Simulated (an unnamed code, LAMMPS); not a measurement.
# Glassy B2O3 (100 atoms) under strain, part 2 of 5

How stiff is glassy B2O3 (100 atoms), and how do its levels respond to strain?

unnamed code; Kohn-Sham DFT, PBE, PAW (set soft_2), plane waves.

The cell: 40 B and 60 O. The quench rate of 100 K/ps is orders of magnitude faster than experiment. The starting topology of bonds comes from the classical model. The Brillouin zone is sampled at Γ only.

So far. Step 2 (Single point at the start): The r.m.s. force at the start is 0.90 eV/Å.

### Step 3. Cell and atoms relaxed

Cell and atoms are freed together, to release stress as well as forces.

input.yaml

```yaml
crystal:
  lattice:
    - [10.42109, 0.0, 0.0]
    - [0.0, 10.42109, 0.0]
    - [0.0, 0.0, 10.42109]
  atoms:
    [... the 100 atom lines of step 2 ...]
kpoints:
  mp_grid: { grid: [1, 1, 1] }
hamiltonian:
  xc: pbe
scf:
  occupations: { method: fixed }
output:
  forces: true
relax:
  f_tol: 0.05
  max_steps: 150
  cell: {}
```

The run is started by

```bash
$ dft run input.yaml --threads 4 --pin off --max-ram 8192MiB --backend cpu --events-out ev --progress --plain --runs-dir out
```

Numbers of over 12 decimals in the logs are rounded to 6 here.

The program printed:

```text
[...]
Crystal: 100 atoms, lattice volume = 1131.721 Å³
Basis set: ecut = 420 eV, 22119 PW (Γ), exchange–correlation on 144×144×144 points (8 copies of the dense FFT grid, shifted against one another)
Bands: 340, of which v1, the nominal top of the filled ones, is band 240 counted from 1 (239 counted from 0)
Symmetry: 1 space group operations
[...]
k-points: 1
[...]
SCF iter   1: F=—  HF=-40353.122316 eV  |F-HF|=—  |Δ(HF+E_count)|=         —  Δρ=4.17e-3  dr2=1.56e-1  ethr=1.77e-3  ⟨swp⟩=5.0  Hψ=1083  notcnv=0  defer=96
[...]
SCF iter   9: F=-40353.140472 eV  HF=-40353.140472 eV  |F-HF|=7.19e-9  |Δ(HF+E_count)|=   8.66e-8  Δρ=9.24e-7  dr2=1.02e-8  ethr=2.08e-11  ⟨swp⟩=3.0  Hψ=796  notcnv=0
SCF 1 converged in 9 iterations: F = -40353.140472 eV  dr2 = 1.02e-8
[...]
relax step   1: F+E_penalty+E_count = -40353.14047164 eV  Δ(F+E_penalty+E_count) = +0.000e0 eV  max|allowed force component| = 2.764e0 eV/Å  Δτ_max = 0.0000 Å  P = -9.853 GPa  Ω = 1131.721 Å³  (9 SCF iters, dr2 threshold 1.00e-7 eV, accepted)
[... from here on, the SCF cycles and remarks between the steps are left out ...]
relax step   2: F+E_penalty+E_count = -40359.57645295 eV  Δ(F+E_penalty+E_count) = -6.436e0 eV  max|allowed force component| = 1.695e0 eV/Å  Δτ_max = 0.1945 Å  P = -4.257 GPa  Ω = 1107.200 Å³  energy of the carried Pulay correction = +1.066e-1 eV  (7 SCF iters, dr2 threshold 1.00e-5 eV, accepted)
relax step   3: F+E_penalty+E_count = -40362.21885818 eV  Δ(F+E_penalty+E_count) = -2.642e0 eV  max|allowed force component| = 8.583e-1 eV/Å  Δτ_max = 0.1913 Å  P = +0.600 GPa  Ω = 1092.200 Å³  energy of the carried Pulay correction = +1.730e-1 eV  (7 SCF iters, dr2 threshold 1.00e-5 eV, accepted)
relax step   4: F+E_penalty+E_count = -40363.04231803 eV  Δ(F+E_penalty+E_count) = -8.235e-1 eV  max|allowed force component| = 6.063e-1 eV/Å  Δτ_max = 0.2000 Å  P = +0.137 GPa  Ω = 1110.593 Å³  energy of the carried Pulay correction = +9.175e-2 eV  (7 SCF iters, dr2 threshold 1.00e-5 eV, accepted)
relax step   5: F+E_penalty+E_count = -40363.71633680 eV  Δ(F+E_penalty+E_count) = -6.740e-1 eV  max|allowed force component| = 4.597e-1 eV/Å  Δτ_max = 0.2000 Å  P = -0.104 GPa  Ω = 1119.371 Å³  energy of the carried Pulay correction = +5.342e-2 eV  (7 SCF iters, dr2 threshold 1.00e-5 eV, accepted)
relax step   6: F+E_penalty+E_count = -40364.31951636 eV  Δ(F+E_penalty+E_count) = -6.032e-1 eV  max|allowed force component| = 4.358e-1 eV/Å  Δτ_max = 0.2000 Å  P = -0.325 GPa  Ω = 1126.136 Å³  energy of the carried Pulay correction = +2.408e-2 eV  (7 SCF iters, dr2 threshold 1.00e-5 eV, accepted)
relax step   7: F+E_penalty+E_count = -40364.77518220 eV  Δ(F+E_penalty+E_count) = -4.557e-1 eV  max|allowed force component| = 2.986e-1 eV/Å  Δτ_max = 0.2000 Å  P = -0.361 GPa  Ω = 1129.770 Å³  energy of the carried Pulay correction = +8.399e-3 eV  (7 SCF iters, dr2 threshold 1.00e-5 eV, accepted)
relax step   8: F+E_penalty+E_count = -40365.12949240 eV  Δ(F+E_penalty+E_count) = -3.543e-1 eV  max|allowed force component| = 1.516e-1 eV/Å  Δτ_max = 0.2000 Å  P = -0.261 GPa  Ω = 1130.685 Å³  energy of the carried Pulay correction = +4.459e-3 eV  (7 SCF iters, dr2 threshold 5.57e-6 eV, accepted)
relax step   9: F+E_penalty+E_count = -40365.35464172 eV  Δ(F+E_penalty+E_count) = -2.251e-1 eV  max|allowed force component| = 1.622e-1 eV/Å  Δτ_max = 0.2000 Å  P = -0.167 GPa  Ω = 1132.254 Å³  energy of the carried Pulay correction = -2.293e-3 eV  (8 SCF iters, dr2 threshold 1.44e-6 eV, accepted)
relax step  10: F+E_penalty+E_count = -40365.43284059 eV  Δ(F+E_penalty+E_count) = -7.820e-2 eV  max|allowed force component| = 8.147e-1 eV/Å  Δτ_max = 0.1909 Å  P = +0.311 GPa  Ω = 1127.613 Å³  energy of the carried Pulay correction = +1.770e-2 eV  (8 SCF iters, dr2 threshold 1.65e-6 eV, accepted)
relax step  11: F+E_penalty+E_count = -40364.78807850 eV  Δ(F+E_penalty+E_count) = +6.448e-1 eV  max|allowed force component| = 2.780e0 eV/Å  Δτ_max = 0.1948 Å  P = -1.543 GPa  Ω = 1133.648 Å³  energy of the carried Pulay correction = -8.282e-3 eV  (7 SCF iters, dr2 threshold 1.00e-5 eV, rejected (line search))
relax step  12: F+E_penalty+E_count = -40365.56317958 eV  Δ(F+E_penalty+E_count) = -1.303e-1 eV  max|allowed force component| = 5.421e-1 eV/Å  Δτ_max = 0.0974 Å  P = +0.252 GPa  Ω = 1129.951 Å³  energy of the carried Pulay correction = +7.619e-3 eV  (12 SCF iters, accepted)
relax step  13: F+E_penalty+E_count = -40365.65872023 eV  Δ(F+E_penalty+E_count) = -9.554e-2 eV  max|allowed force component| = 1.869e-1 eV/Å  Δτ_max = 0.0975 Å  P = -0.067 GPa  Ω = 1132.484 Å³  energy of the carried Pulay correction = -3.281e-3 eV  (7 SCF iters, dr2 threshold 1.00e-5 eV, accepted)
[...]
relax step  36: F+E_penalty+E_count = -40366.63159876 eV  Δ(F+E_penalty+E_count) = -3.461e-3 eV  max|allowed force component| = 2.380e-2 eV/Å  Δτ_max = 0.0653 Å  P = +0.010 GPa  Ω = 1144.189 Å³  energy of the carried Pulay correction = -5.334e-2 eV  (7 SCF iters, dr2 threshold 3.38e-7 eV, accepted)
relax step  37: F+E_penalty+E_count = -40366.63423586 eV  Δ(F+E_penalty+E_count) = -2.637e-3 eV  max|allowed force component| = 1.205e-1 eV/Å  Δτ_max = 0.0549 Å  P = -0.080 GPa  Ω = 1143.626 Å³  energy of the carried Pulay correction = -5.094e-2 eV  (10 SCF iters, accepted)
relax step  38: F+E_penalty+E_count = -40366.63637930 eV  Δ(F+E_penalty+E_count) = -2.143e-3 eV  max|allowed force component| = 7.165e-2 eV/Å  Δτ_max = 0.0098 Å  P = -0.006 GPa  Ω = 1143.299 Å³  energy of the carried Pulay correction = -4.955e-2 eV  (6 SCF iters, dr2 threshold 9.08e-7 eV, accepted)
relax step  39: F+E_penalty+E_count = -40366.63671301 eV  Δ(F+E_penalty+E_count) = -3.337e-4 eV  max|allowed force component| = 3.847e-2 eV/Å  Δτ_max = 0.0154 Å  P = +0.006 GPa  Ω = 1143.579 Å³  energy of the carried Pulay correction = -5.074e-2 eV  (7 SCF iters, dr2 threshold 3.21e-7 eV, accepted)
relax step  40: F+E_penalty+E_count = -40366.81097129 eV  Δ(F+E_penalty+E_count) = -1.743e-1 eV  max|allowed force component| = 3.716e-2 eV/Å  Δτ_max = 0.0000 Å  P = +0.223 GPa  Ω = 1143.579 Å³  stress off target by 5.38e-1 GPa  SCF on the basis re-selected at this cell (its energy is not comparable with the rows above)  (7 SCF iters)
relax step  41: F+E_penalty+E_count = -40366.81506632 eV  Δ(F+E_penalty+E_count) = -4.095e-3 eV  max|allowed force component| = 5.420e-2 eV/Å  Δτ_max = 0.0860 Å  P = -0.019 GPa  Ω = 1149.393 Å³  energy of the carried Pulay correction = -2.535e-2 eV  (7 SCF iters, dr2 threshold 7.23e-7 eV, accepted)
relax step  42: F+E_penalty+E_count = -40366.82092772 eV  Δ(F+E_penalty+E_count) = -5.861e-3 eV  max|allowed force component| = 1.492e-2 eV/Å  Δτ_max = 0.0539 Å  P = +0.000 GPa  Ω = 1149.266 Å³  energy of the carried Pulay correction = -2.456e-2 eV  (7 SCF iters, dr2 threshold 1.84e-7 eV, accepted)
relax step  43: F+E_penalty+E_count = -40366.81945939 eV  Δ(F+E_penalty+E_count) = +1.468e-3 eV  max|allowed force component| = 5.879e-2 eV/Å  Δτ_max = 0.0414 Å  P = -0.027 GPa  Ω = 1149.958 Å³  energy of the carried Pulay correction = -2.749e-2 eV  (10 SCF iters, accepted)
relax step  44: F+E_penalty+E_count = -40366.81999884 eV  Δ(F+E_penalty+E_count) = -5.395e-4 eV  max|allowed force component| = 3.796e-2 eV/Å  Δτ_max = 0.0148 Å  P = -0.012 GPa  Ω = 1149.981 Å³  energy of the carried Pulay correction = -2.754e-2 eV  (7 SCF iters, dr2 threshold 2.16e-7 eV, accepted)
relax step  45: F+E_penalty+E_count = -40366.86110013 eV  Δ(F+E_penalty+E_count) = -4.110e-2 eV  max|allowed force component| = 3.813e-2 eV/Å  Δτ_max = 0.0000 Å  P = +0.010 GPa  Ω = 1149.981 Å³  stress off target by 1.04e-1 GPa  SCF on the basis re-selected at this cell (its energy is not comparable with the rows above)  (6 SCF iters)
relax step  46: F+E_penalty+E_count = -40366.85987749 eV  Δ(F+E_penalty+E_count) = +1.223e-3 eV  max|allowed force component| = 6.725e-2 eV/Å  Δτ_max = 0.0737 Å  P = -0.047 GPa  Ω = 1150.999 Å³  energy of the carried Pulay correction = -4.268e-3 eV  (8 SCF iters, dr2 threshold 2.73e-8 eV, accepted)
relax step  47: F+E_penalty+E_count = -40366.85960121 eV  Δ(F+E_penalty+E_count) = +2.763e-4 eV  max|allowed force component| = 6.287e-2 eV/Å  Δτ_max = 0.0113 Å  P = -0.007 GPa  Ω = 1151.092 Å³  energy of the carried Pulay correction = -4.647e-3 eV  (7 SCF iters, dr2 threshold 2.83e-7 eV, accepted)
relax step  48: F+E_penalty+E_count = -40366.86048972 eV  Δ(F+E_penalty+E_count) = -8.885e-4 eV  max|allowed force component| = 1.303e-1 eV/Å  Δτ_max = 0.2000 Å  P = -0.019 GPa  Ω = 1149.768 Å³  energy of the carried Pulay correction = +1.098e-3 eV  (8 SCF iters, dr2 threshold 2.47e-7 eV, rejected (line search))
relax step  49: F+E_penalty+E_count = -40366.86335997 eV  Δ(F+E_penalty+E_count) = -3.759e-3 eV  max|allowed force component| = 2.770e-2 eV/Å  Δτ_max = 0.0477 Å  P = +0.023 GPa  Ω = 1150.593 Å³  energy of the carried Pulay correction = -2.493e-3 eV  (10 SCF iters, accepted)
relax step  50: F+E_penalty+E_count = -40366.86524515 eV  Δ(F+E_penalty+E_count) = -1.885e-3 eV  max|allowed force component| = 2.754e-2 eV/Å  Δτ_max = 0.0000 Å  P = +0.025 GPa  Ω = 1150.593 Å³  stress off target by 4.56e-2 GPa  SCF on the basis re-selected at this cell (its energy is not comparable with the rows above)  (5 SCF iters)
[...]
SCF converged after 5 iterations
Free energy (F): -40366.865245 eV
[...]
Internal energy: -40366.865245 eV  (E = F + TS)
E sigma→0 (E₀):  -40366.865245 eV
Fermi energy:    0.999570 eV
[...]
Σ components = -40366.865245   (vs F -40366.865245, Δ=0.00e0)
--- Forces (eV/Å), atoms counted from 1 ---
  atom   1  B      0.00297893    -0.00837769    -0.00224755
  atom   2  B      0.00724733    -0.01095266    -0.00642563
  atom   3  B      0.00107403    -0.00748778     0.00273463
  atom   4  B      0.00096301    -0.00264173     0.00173091
[...]
atom 100  O     -0.00053904    -0.00152510     0.00032248
  max |Σ_I F_I| component: 4.02e-6 eV/Å
--- Stress (GPa, compression-positive) ---
        0.009320       0.012230       0.021404
        0.012231       0.037359      -0.011786
        0.021418      -0.011789       0.027846
  P = ⅓ Tr σ = 0.0248 GPa (0.248 kbar)
--- Relaxed structure (47 steps of the walk, 43 accepted, 3 SCFs on fresh bases) ---
  F+E_penalty+E_count = -40366.86524515 eV   max|allowed force component| = 2.754e-2 eV/Å   (the final SCF, on the basis selected at the relaxed cell)
  cell:  # Å, volume = 1150.5927 Å³
    - [9.980644, 0.261103, 0.315247]
    - [0.261103, 10.649470, -0.120437]
    - [0.315247, -0.120437, 10.843639]
  atoms:
    - { symbol: B, position: [0.556704, 0.443462, 0.676084] }
    - { symbol: B, position: [0.346375, 0.438702, 0.813256] }
    - { symbol: B, position: [0.299797, 0.908585, 0.765235] }
    - { symbol: B, position: [0.252516, 0.674229, 0.784744] }
[...]
- { symbol: O, position: [0.989213, 0.509681, 0.131461] }
```

It took 7.6 min on 4 threads of Arm Neoverse V1, shared host; peak memory 1.2 GiB; 29 min of CPU time.

The relaxation converged after 47 steps, with a largest force component of 0.028 eV/Å.

[end of part 2 of 5]

[Logs are printed without paths, hosts, clocks, repeated set-up lines and the standing remarks that a program may print on its own settings, such as how far it seeks lower states.]

[Hosts, paths, dates, database ids (printed as entryN), source tags and the programs' standing remarks are cut or masked in the printed files.]
